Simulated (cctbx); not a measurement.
**Which space group?**

Cell: a = 12.1410 Å, b = 12.1410 Å, c = 12.1410 Å, α = 90.00°, β = 90.00°, γ = 90.00°. Expected content of the cell: Bi24 Ni2 S40.

Simulated single-crystal data (cctbx): Cu Kα, λ = 1.54184 Å, to d = 0.83 Å, 70 % of the full sphere, strongest reflection 70000 counts, noise from counting, a 4 % proportional error and a noise floor of 15 counts (s.d.); no absorption.

A first pass over the reflections prints:

```text
9182 reflections to d = 0.832 A
centring   violations  <I/sigma> of those
    A       2243 of  4633     10.1
    B       2245 of  4598     10.2
    C       2210 of  4569     10.1
    I          1 of  4669     -0.0
    R       2943 of  6133     10.0
    F       3349 of  6900     10.1
Laue class    unique    Rint  (classes that these axes allow; Friedel mates merged)
I 1 2/m 1        1689   0.033
I 1 1 2/m        1693   0.032
I 2/m 1 1        1694   0.032
I m m m           947   0.035
I 4/m             864   0.461
I 4/m m m         508   0.467
I m -3            319   0.038
I m -3 m          193   0.468
space group    extra absences  I>4sigma  <I/sigma>
I 2 3                   0          0         -  acentric
I 21 3                  0          0         -  acentric
I m -3                  0          0         -  centric
Wilson B = 0.38 A^2   <|E^2-1|> = 0.763 (0.968 centric, 0.736 acentric)   E^2>4: 2.2 %
shell (A)         n   <I/sigma>
 8.59 - 1.66     46     60.8
 1.66 - 1.32     40     67.8
 1.32 - 1.16     43     64.5
 1.16 - 1.05     32     64.7
 1.05 - 0.98     43     65.2
 0.98 - 0.92     38     64.1
 0.92 - 0.87     27     60.2
 0.87 - 0.83     50     64.7
```

Q: Read the symmetry from these tables.

The reflections that I centring forbids are absent (⟨I/σ⟩ near 0), so the lattice is I.

Rint stays low (0.032 to 0.038) up to I m -3 and is 0.461 or more in the other classes.

3 settings pass the absence test. No glide or screw absences show, which leaves I 2 3, I 21 3 and I m -3.

⟨|E²−1|⟩ = 0.763 leans to a non-centrosymmetric structure. The Wilson B of 0.38 Å² means U ≈ 0.0048 Å².

The true group is I23 (no. 197), Laue class m-3, non-centrosymmetric. The tables only narrow the choice to the tied entries; cell content, site symmetry and trial solutions must settle it.

The model was made for the exercise: a known structure type with other elements put in, its volume estimated, not relaxed; displacement parameters are assumed.

The run (cctbx, space-group search, NiBi12S20) took 0.5 s on 1 thread of Arm Neoverse N1, shared host.

[Logs are printed without paths, hosts, clocks, repeated set-up lines and the standing remarks that a program may print on its own settings, such as how far it seeks lower states.]
